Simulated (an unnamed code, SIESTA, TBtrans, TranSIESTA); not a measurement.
# Transport through BN in line between two Sn chains (relaxed at zero bias, lead layers held)

Aim: how much does the transmission of BN in line between two Sn chains (relaxed at zero bias, lead layers held) hang on the level of theory? The current runs along the third cell vector; the first and last atoms are layers of the leads.

Main program and level: SIESTA 5.4.2, the unnamed code, TranSIESTA 5.4.2 and TBtrans 5.4.2; PBE, numerical atomic orbitals (DZP), PseudoDojo norm-conserving files converted to PSML; other levels are named step by step, in the first sound run; inputs show where later runs differ.

## Step 1: Starting point

The cell holds 12 atoms: 10 Sn, 1 B and 1 N. Its edges and angles: a = 9.000 Å, b = 9.000 Å, c = 30.111 Å, α = 90.0°, β = 90.0°, γ = 90.0°. Regions: left electrode layer, 3 atoms (3 Sn); scattering region, 6 atoms (4 Sn, 1 B and 1 N); right electrode layer, 3 atoms (3 Sn). Vacuum lies along a and b. The structure's axis is c.

## Step 2: Relaxation with the leads held

Contact distances set the coupling to the leads, so they are relaxed before any transport step; the lead layers are held so that they stay copies of the electrode cell.

The input, RELAX.fdf:

```
SystemLabel RELAX
NumberOfAtoms 12
NumberOfSpecies 3
%block ChemicalSpeciesLabel
  1 50 Sn
  2 5 B
  3 7 N
%endblock ChemicalSpeciesLabel
LatticeConstant 1.0 Ang
%block LatticeVectors
  9.000000 0.000000 0.000000
  0.000000 9.000000 0.000000
  0.000000 0.000000 30.110600
%endblock LatticeVectors
AtomicCoordinatesFormat Ang
%block AtomicCoordinatesAndAtomicSpecies
  4.500000 4.500000 1.375000 1
  4.500000 4.500000 4.125000 1
  4.500000 4.500000 6.875000 1
  4.500000 4.500000 9.625000 1
  4.500000 4.500000 12.375000 1
  4.500000 4.500000 14.517800 2
  4.500000 4.500000 15.797800 3
  4.500000 4.500000 17.735600 1
  4.500000 4.500000 20.485600 1
  4.500000 4.500000 23.235600 1
  4.500000 4.500000 25.985600 1
  4.500000 4.500000 28.735600 1
%endblock AtomicCoordinatesAndAtomicSpecies
XC.Functional GGA
XC.Authors PBE
PAO.BasisSize DZP
PAO.EnergyShift 0.01 Ry
PAO.SplitNorm 0.15
Mesh.Cutoff 300 Ry
ElectronicTemperature 800 K
Spin non-polarized
MaxSCFIterations 100
SCF.MustConverge false
SCF.DM.Tolerance 0.0002
SCF.H.Tolerance 0.002 eV
SCF.Mixer.Method Pulay
SCF.Mixer.Weight 0.1
SCF.Mixer.History 10
WriteMullikenPop 1
%block kgrid.MonkhorstPack
  1 0 0 0.0
  0 1 0 0.0
  0 0 3 0.0
%endblock kgrid.MonkhorstPack
MD.TypeOfRun Broyden
MD.Steps 40
MD.MaxForceTol 0.05 eV/Ang
MD.MaxDispl 0.15 Ang
Geometry.Must.Converge false
WriteForces true
WriteMDXmol true
%block Geometry.Constraints
  atom [1 -- 3]
  atom [10 -- 12]
%endblock Geometry.Constraints
```

The run is started by

```bash
$ OMP_NUM_THREADS=1 mpirun -n 4 siesta RELAX.fdf > relax.out
```

Numbers of over 12 decimals in the logs are rounded to 6 here.

Log:

```text
[set-up: chosen lines alone; mixer, timer, moment and ruler lines and repeats of a warning are left out throughout]
                           *  WELCOME TO SIESTA  *
reinit: Reading from file RELAX.fdf
reinit: System Label: RELAX
Semicore shell(s) with 10 electrons included in the valence for Sn
%block PAO.Basis                 # Define Basis set
# WARNING: This information might be incomplete!
Sn                    4                    # Species label, number of l-shells
 n=5   0   2                         # n, l, Nzeta
   5.669      4.110
   1.000      1.000
 n=5   1   2                         # n, l, Nzeta
   7.445      5.490
   1.000      1.000
 n=4   2   1                         # n, l, Nzeta
   3.320
   1.000
 n=5   2   1                         # n, l, Nzeta
   7.445
   1.000
B                     2                    # Species label, number of l-shells
 n=2   0   2                         # n, l, Nzeta
   5.254      3.670
   1.000      1.000
 n=2   1   2 P   1                   # n, l, Nzeta, Polarization, NzetaPol
   6.393      4.475
   1.000      1.000
N                     2                    # Species label, number of l-shells
 n=2   0   2                         # n, l, Nzeta
   3.944      2.617
   1.000      1.000
 n=2   1   2 P   1                   # n, l, Nzeta, Polarization, NzetaPol
   4.781      3.167
   1.000      1.000
%endblock PAO.Basis
siesta: System type = chain
initatomlists: Number of atoms, orbitals, and projectors:     12   206   196
redata: Spin configuration                          = none
redata: Mesh Cutoff                                 =   300.0000 Ry
redata: Max. number of SCF Iter                     =      100
Total number of electrons:   148.000000
siesta: k-grid: Number of k-points = 2
  [ 1 -- 3 ]
  [ 10 -- 12 ]
                        Begin Broyden opt. move =      0
Attempting to read DM from file... Failed...
InitMesh: MESH = 96 x 96 x 320 = 2949120
InitMesh: Mesh cutoff (required, used) =   300.000   312.150 Ry
[...]
iscf     Eharris(eV)        E_KS(eV)     FreeEng(eV)     dDmax    Ef(eV) dHmax(eV)
   scf:    1   -21758.802620   -21767.780927   -21767.994015  1.367931 -3.626923 18.583387
   scf:    2   -21742.865075   -21766.679496   -21766.909558  0.420112 -3.680735 15.082696
   scf:    3   -21765.158461   -21774.574086   -21774.797935  0.304200 -3.716463  9.162851
   scf:    4   -21778.569116   -21777.224984   -21777.454175  0.052343 -3.802637  3.262423
   scf:    5   -21777.638300   -21777.636601   -21777.873223  0.051003 -3.877229  2.424532
   scf:    6   -21777.813286   -21777.799346   -21778.038712  0.018382 -3.906922  1.367758
   scf:    7   -21777.926553   -21777.884735   -21778.133138  0.034006 -3.995442  0.908848
   scf:    8   -21777.933013   -21777.920828   -21778.174539  0.019665 -4.069322  0.367136
   scf:    9   -21777.931207   -21777.926945   -21778.180712  0.005685 -4.077378  0.181402
   scf:   10   -21777.931691   -21777.929960   -21778.183576  0.004575 -4.079766  0.073630
   scf:   11   -21777.931096   -21777.930840   -21778.184131  0.001710 -4.075406  0.060205
   scf:   12   -21777.931822   -21777.931513   -21778.184469  0.001597 -4.070327  0.039906
[... 203 or more further cycles, with the geometry moves between them ...]
   scf:    4   -21778.061397   -21778.061624   -21778.307016  0.001428 -4.087584  0.027462
   scf:    5   -21778.061609   -21778.061635   -21778.307070  0.000607 -4.087541  0.013334
   scf:    6   -21778.061413   -21778.061536   -21778.307086  0.000547 -4.087479  0.006646
   scf:    7   -21778.061604   -21778.061572   -21778.307088  0.000149 -4.087491  0.004076
   scf:    8   -21778.061538   -21778.061556   -21778.307089  0.000149 -4.087478  0.001951
SCF Convergence by DM+H criterion
max |DM_out - DM_in|         :     0.0001488904
max |H_out - H_in|      (eV) :     0.0019510165
SCF cycle converged after 8 iterations
[...]
siesta: E_KS(eV) =           -21778.0616
[...]
Max    0.108282    constrained
[...]
Begin Broyden opt. move =     18
[...]
InitMesh: MESH = 96 x 96 x 320 = 2949120
InitMesh: Mesh cutoff (required, used) =   300.000   312.150 Ry
[...]
iscf     Eharris(eV)        E_KS(eV)     FreeEng(eV)     dDmax    Ef(eV) dHmax(eV)
   scf:    1   -21778.030372   -21778.053436   -21778.298731  0.004918 -4.087019  0.298355
   scf:    2   -21760.199442   -21772.175585   -21772.426716  0.123190 -4.083805  7.824219
   scf:    3   -21778.261387   -21778.061800   -21778.307141  0.118611 -4.087201  0.022213
   scf:    4   -21778.061854   -21778.061843   -21778.307176  0.000318 -4.087294  0.011367
   scf:    5   -21778.061839   -21778.061843   -21778.307180  0.000128 -4.087340  0.006171
   scf:    6   -21778.061845   -21778.061845   -21778.307181  0.000099 -4.087383  0.004037
   scf:    7   -21778.061835   -21778.061840   -21778.307182  0.000044 -4.087457  0.001929
SCF Convergence by DM+H criterion
max |DM_out - DM_in|         :     0.0000439930
max |H_out - H_in|      (eV) :     0.0019290157
SCF cycle converged after 7 iterations
[...]
siesta: E_KS(eV) =           -21778.0618
[...]
Max    0.011017    constrained
[...]
outcoor: Relaxed atomic coordinates (Ang):
[...]
siesta: Final energy (eV):
siesta:  Band Struct. =   -2922.784901
siesta:       Kinetic =   13026.988411
siesta:       Hartree =   14303.972294
siesta:         Edftu =       0.000000
siesta:       Eso     =       0.000000
siesta:    Ext. field =       0.000000
siesta:         Exch. =   -5756.331674
siesta:         Corr. =    -343.311912
siesta:     Bulk bias =       0.000000
siesta:   Exch.-corr. =   -6099.643586
siesta:  Ion-electron =  -41025.862905
siesta:       Ion-ion =   -1983.516054
siesta:       Ekinion =       0.000000
siesta: D3 dispersion =       0.000000
siesta:         Total =  -21778.061840
siesta:         Fermi =      -4.087457
siesta: Atomic forces (eV/Ang):
siesta:      1   -0.000000    0.000000    0.145074
siesta:      2    0.000000   -0.000000   -0.177540
siesta:      3   -0.000000   -0.000000   -0.170491
siesta:      4    0.000000    0.000000    0.000071
siesta:      5   -0.000000    0.000000    0.001396
siesta:      6    0.000000   -0.000000   -0.011017
siesta:      7    0.000000   -0.000000    0.010980
siesta:      8   -0.000001    0.000000   -0.001189
siesta:      9    0.000001   -0.000000    0.000202
siesta:     10   -0.000000    0.000000    0.239204
siesta:     11    0.000000   -0.000000    0.170287
siesta:     12   -0.000000    0.000000   -0.212719
siesta: ----------------------------------------
siesta:    Tot   -0.000000    0.000000   -0.005742
[...]
WARNING: BASIS_ENTHALPY and BASIS_HARRIS_ENTHALPY files are deprecated. They will be removed in future releases.
[...]
Mulliken Atomic Populations:
Atom #   charge [q] valence [e]  Species
     1     0.007510   13.992490  Sn
     2    -0.011788   14.011788  Sn
     3     0.014157   13.985843  Sn
     4    -0.019824   14.019824  Sn
     5     0.125492   13.874508  Sn
     6    -0.460228    3.460228  B
     7     0.088364    4.911636  N
     8     0.350860   13.649140  Sn
     9    -0.086617   14.086617  Sn
    10     0.001279   13.998721  Sn
    11    -0.004020   14.004020  Sn
    12    -0.005186   14.005186  Sn
--------------------
 Total    -0.000000
[...]
Job completed
Job completed
```

The steps of the relaxation:

```
step  energy less that of the first step (eV)
   1                                   0.0000
   2                                  -0.0647
   3                                  -0.0803
   4                                  -0.1065
   5                                  -0.1192
   6                                  -0.1221
   7                                  -0.1048
   8                                  -0.1067
   9                                  -0.1205
  10                                  -0.0981
  11                                  -0.1191
  12                                  -0.1282
  13                                  -0.1261
  14                                  -0.1278
  15                                  -0.1243
  16                                  -0.1100
  17                                  -0.1296
  18                                  -0.1297
```

The atoms that moved most (Å):

```csv
atom,dx,dy,dz,length
B6,0.000,0.000,-0.115,0.115
Sn5,0.000,0.000,-0.102,0.102
N7,0.000,0.000,-0.099,0.099
Sn9,0.000,0.000,0.035,0.035
Sn4,0.000,0.000,0.034,0.034
Sn8,0.000,0.000,-0.023,0.023
```

Numbers from this step:

- free energy: -21778.3072 eV
- Fermi energy: -4.087 eV
- orbitals: 206
- largest force component on a free atom: 0.01102 eV/Å
- geometry steps: 19

The path lists 18 of the run's 19 geometries; the energy of the last one is missing from the table. From the first geometry to the last the energy changes by -0.130 eV.

## Step 3: The same cell by plane waves

This step: PBE, plane waves with PAW; transmission by layers (unnamed code).

Plane waves have no basis tied to the atoms, so this run checks the orbital bases from outside. It uses PAW potentials and a periodic cell whose end atoms stand for the leads. Level: PBE, plane waves with PAW; transmission by layers.

The input, input.yaml:

```yaml
crystal:
  lattice:
    - [9.0, 0.0, 0.0]
    - [0.0, 9.0, 0.0]
    - [0.0, 0.0, 30.1106]
  atoms:
    - { symbol: Sn, position: [0.5000000001, 0.5000000001, 0.0456649818] }
    - { symbol: Sn, position: [0.5000000001, 0.5000000001, 0.1369949453] }
    - { symbol: Sn, position: [0.5000000001, 0.5000000001, 0.2283249089] }
    - { symbol: Sn, position: [0.5000000085, 0.500000004, 0.3207723252] }
    - { symbol: Sn, position: [0.5000000003, 0.5000000013, 0.4076079931] }
    - { symbol: B, position: [0.5000000025, 0.4999999972, 0.4783166745] }
    - { symbol: "N", position: [0.5000000074, 0.4999999983, 0.5213806777] }
    - { symbol: Sn, position: [0.4999999732, 0.5000000065, 0.5882586113] }
    - { symbol: Sn, position: [0.5000000036, 0.4999999935, 0.6814953264] }
    - { symbol: Sn, position: [0.5000000001, 0.5000000001, 0.7716750913] }
    - { symbol: Sn, position: [0.5000000001, 0.5000000001, 0.8630050549] }
    - { symbol: Sn, position: [0.5000000001, 0.5000000001, 0.9543350184] }
kpoints:
  mp_grid: { grid: [1, 1, 3] }
hamiltonian:
  xc: pbe
scf:
  occupations: { method: fermi_dirac, width: 0.05 }
output:
  transmission:
    leads: [[0, 1]]
    e_range: [-2.0, 2.0]
    de: 0.05
    kmesh: [1, 1]
    reduced_basis: true
  write_potential: true
  write_density: true
  volumetric_format: npy
```

The run is started by

```bash
$ dft run input.yaml --threads 4 --pin off --max-ram 7168MiB --backend cpu --events-out ev --progress --plain --runs-dir out
```

Log:

```text
Engine: dft, aarch64-unknown-linux-gnu
Pseudopotentials: kind: paw
Pseudopotential: Sn, paw, valence charge 14, recommended cutoff 420 eV (normal), Sn.paw
Pseudopotential: B, paw, valence charge 3, recommended cutoff 420 eV (normal), B.paw
Pseudopotential: N, paw, valence charge 5, recommended cutoff 420 eV (normal), N.paw
Functional definition: PBE
  parameter kappa = 0.804
  parameter beta = 0.066725
  exchange = pbe_x(kappa = kappa, mu = beta*pi^2/3)
  correlation = pbe_c(beta = beta)
Crystal: 12 atoms, lattice volume = 2438.959 Å³
Basis set: ecut = 420 eV, 47705 PW (Γ)
Bands: 89, of which v1, the nominal top of the filled ones, is band 74 counted from 1 (73 counted from 0)
Symmetry: 8 space group operations
Space group: P4mm (ITA 99), of the structure as read, at distance tolerance 1.3e-4 Å
k-points: 2 of 3 (time reversal used)
Non-local potential: Sn, projectors of the file, l = 0: 2, l = 1: 2, l = 2: 2, l = 3: 2
Non-local potential: B, projectors of the file, l = 0: 2, l = 1: 2, l = 2: 1
Non-local potential: N, projectors of the file, l = 0: 2, l = 1: 2, l = 2: 1
PAW form: soft (Blöchl's): semilocal exchange-correlation on the pseudo side does not see the compensation charge
PAW one-centre angular grid: Sn, 590 points (default); XC on 64 Gauss nodes
PAW one-centre angular grid: B, 110 points (default); XC on 64 Gauss nodes
PAW one-centre angular grid: N, 110 points (default); XC on 64 Gauss nodes
Initial density: superposition of atomic densities (neutral atoms: chi_scale 0, normalization atom), corrected by the library's trained network
Initial wavefunctions: pseudopotential atomic-orbital guess
Functional: x = pbe(κ = 0.804, μ = 0.219515), c = pbe(β = 0.066725)
SCF iter   1: F=—  HF=-60766.813587 eV  |F-HF|=—  |Δ(HF+E_count)|=         —  Δρ=2.66e-3  dr2=8.84e-1  ethr=1.77e-3  ⟨swp⟩=6.5  Hψ=722  notcnv=0
preconditioner: auto → LDOS  [metal: Δε(μ)=0.172 eV  Ē_g=5.339 eV  σ=0.050 eV  W_gap=0.50  n_scr=220 (ndim 8)  ℏωp=5.1 eV  f_vac=0.724  D(μ)=11.68/eV (n_scr^D=28)  β→1.0]
SCF iter   2: F=—  HF=-60766.719303 eV  |F-HF|=—  |Δ(HF+E_count)|=   9.43e-2  Δρ=1.32e-3  dr2=1.28e-1  ethr=5.97e-4  ⟨swp⟩=3.0  Hψ=270  notcnv=0  defer=8
SCF iter   3: F=—  HF=-60766.712209 eV  |F-HF|=—  |Δ(HF+E_count)|=   7.09e-3  Δρ=6.71e-4  dr2=3.42e-2  ethr=8.63e-5  ⟨swp⟩=3.0  Hψ=350  notcnv=0  defer=8
SCF iter   4: F=—  HF=-60766.707674 eV  |F-HF|=—  |Δ(HF+E_count)|=   4.53e-3  Δρ=1.89e-4  dr2=3.95e-3  ethr=2.31e-5  ⟨swp⟩=2.0  Hψ=312  notcnv=0  defer=8
SCF iter   5: F=—  HF=-60766.707528 eV  |F-HF|=—  |Δ(HF+E_count)|=   1.46e-4  Δρ=8.40e-5  dr2=8.16e-4  ethr=2.67e-6  ⟨swp⟩=2.5  Hψ=315  notcnv=0  defer=8
SCF iter   6: F=—  HF=-60766.707465 eV  |F-HF|=—  |Δ(HF+E_count)|=   6.30e-5  Δρ=3.18e-5  dr2=1.34e-4  ethr=5.51e-7  ⟨swp⟩=3.0  Hψ=313  notcnv=0  defer=8
SCF iter   7: F=—  HF=-60766.707454 eV  |F-HF|=—  |Δ(HF+E_count)|=   1.15e-5  Δρ=1.17e-5  dr2=1.33e-5  ethr=9.06e-8  ⟨swp⟩=2.5  Hψ=263  notcnv=0  defer=8
SCF iter   8: F=—  HF=-60766.707681 eV  |F-HF|=—  |Δ(HF+E_count)|=   2.27e-4  Δρ=5.34e-6  dr2=2.13e-6  ethr=9.01e-9  ⟨swp⟩=2.5  Hψ=342  notcnv=0  defer=8
SCF iter   9: F=—  HF=-60766.707681 eV  |F-HF|=—  |Δ(HF+E_count)|=   5.90e-7  Δρ=2.03e-6  dr2=4.07e-7  ethr=1.44e-9  ⟨swp⟩=3.0  Hψ=328  notcnv=0  defer=8
SCF iter  10: F=-60766.707681 eV  HF=-60766.707681 eV  |F-HF|=3.34e-8  |Δ(HF+E_count)|=   4.18e-9  Δρ=8.34e-7  dr2=5.31e-8  ethr=6.76e-11  ⟨swp⟩=13.0  Hψ=642  notcnv=0
SCF 1 converged in 10 iterations: F = -60766.707681 eV  dr2 = 5.31e-8
  greatest PAW one-centre occupation: 0.992 electrons in one spin orbital (limit 2), on the Sn atom at site 7 (counted from 0), in its partial waves of l = 2
transmission: 38 of 228 steps passed
transmission: 76 of 228 steps passed
[...]
transmission: 228 of 228 steps passed
WARN: The output density's exchange-correlation potential varies sharply where the density is thin. Do not read a vacuum level from v_tot or v_xc, or from such a field of the output density. On a cell that repeats whose density bears no net charge and no dipole along the vacuum's axis use v_es (v_loc + v_h of the components); under efield.dipole_correction with no amplitude use v_es + v_field, which holds any externa [...]
SCF converged after 10 iterations
Free energy (F): -60766.707681 eV
Harris-Foulkes:  -60766.707681 eV  (|F-HF|=3.34e-8)
Internal energy: -60766.578743 eV  (E = F + TS)
E sigma→0 (E₀):  -60766.643212 eV
Entropy (-TS):   -0.128938 eV (-10.745 meV/atom)
Fermi energy:    -2.720809 eV
--- Per-component energies (eV) ---
  E_band       = -2743.628624
  E_kinetic    = 2024.412811
  E_local      = -29763.426802  (includes V_loc(G=0)·N_el)
  E_nonlocal   = -265.994388
  E_hartree    = 14933.257276
  E_xc         = -3900.347015
  E_vxc        = -1048.808672  (∫ρ·V_xc dr)
  E_paw        = -41557.291046  (= ΣΔE_a)
  E_vpaw       = -3556.323304  (= ΣTr[D̂ρ^β])
  E_aug_tail   = 0.000089  (compensation charges beyond the density's cutoff)
  E_ewald      = -2237.189668
  E_smearing   = -0.128938  (= −TS)
  E_closure    = 0.000000  (closes the sum)
  Σ components = -60766.707681   (vs F -60766.707681, Δ=0.00e0)
--- Band table (eV) ---
  k-point 0: bands = [... 70 lower, -3.0795, -3.0795, -2.9074, -2.9074, -2.7828, -2.3181, -2.3181, -2.0602, ... 11 higher]
  k-point 1: bands = [... 70 lower, -3.1705, -3.1705, -2.7776, -2.7776, -2.6135, -2.4845, -2.4845, -1.8757, ... 11 higher]
--- Transmission ---
  basis      : 717 plane waves across, 38 finite elements along
  points     : 1, standing for a mesh of 1 x 1
  energies   : 81 from -2.000000 to 2.000000 eV about the Fermi level, 0.050000 eV apart; the leads are filled to 0.000000 eV, and channels, transmission and decay are at 0.000000 eV
  crystal 0  : Sn1, at the sites [0, 1], period 2.7500 Å, over 16.50 Å; its Hamiltonian steps by up to 68.8 meV: too much for a lead, lay more layers or, if its atoms are ordered, name the step of that order
    offset         : up to 0.0000 Å between an atom of the period and one for which it stands
    channels       : 3.000000e0 a spin
    conductance    : none, the energies end too early or step too widely for 300 K: set another output.transmission.e_range or a lower de, or, where they end at an eighth of basis.ecutwfc, a higher one
  junction   : crystal 0 to crystal 0, 0.70 to 28.06 Å
    transmission   : 1.235661e0 a spin
    error estimate : 3.585048e-5 a spin from the reduction of the transverse basis, at the most 1.730510e-4 at -0.700000 eV
    conductance    : none, the energies end too early or step too widely for 300 K: set another output.transmission.e_range or a lower de, or, where they end at an eighth of basis.ecutwfc, a higher one
```

The job ended after 94 s (4 threads; peak memory 2.3 GiB; 5.1 min of CPU time).

The column dr2 measures how far the density is from self-consistency, as an energy; F and HF (Harris–Foulkes) agree once it is small.

This step gave:

```yaml
free_energy: -60766.7077 eV
transmission_at_the_fermi_level: 1.236
```

One spin. The transmission by energy, zero at the Fermi level:

```
energy (eV)  transmission
     -2.000        0.0700
     -1.800        0.0706
     -1.600        0.0708
     -1.400        0.0708
     -1.200        0.0708
     -1.000        0.0708
     -0.800         0.207
     -0.600         0.686
     -0.400         0.827
     -0.200          1.05
      0.000          1.24
      0.050          1.25
      0.200          1.20
      0.400          1.07
      0.600         0.982
      0.800         0.963
      1.000         0.997
      1.200          1.06
      1.400          1.11
      1.600          1.14
      1.650          1.14
      1.800          1.13
      2.000          1.10
```

One spin. The open channels of the lead by energy, zero at the Fermi level:

| energy (eV) | open channels of the lead |
| --- | --- |
| -2.000 | 1 |
| -1.800 | 1 |
| -1.600 | 1 |
| -1.400 | 1 |
| -1.200 | 1 |
| -1.000 | 1 |
| -0.800 | 3 |
| -0.600 | 3 |
| -0.400 | 3 |
| -0.200 | 3 |
| 0.000 | 3 |
| 0.200 | 3 |
| 0.400 | 3 |
| 0.600 | 3 |
| 0.800 | 3 |
| 1.000 | 3 |
| 1.200 | 3 |
| 1.400 | 3 |
| 1.600 | 3 |
| 1.800 | 3 |
| 2.000 | 3 |

The transmission at the Fermi level is 1.24.

At the Fermi level the transmission is 1.24.

(Part 1 of 4 ends here.)

[Logs are printed without paths, hosts, clocks, repeated set-up lines and the standing remarks that a program may print on its own settings, such as how far it seeks lower states.]

[Hosts, paths, dates, database ids (printed as entryN), source tags and the programs' standing remarks are cut or masked in the printed files.]

[The hand estimate by Mott's formula is printed only where it lies within 25 % of the full integral.]
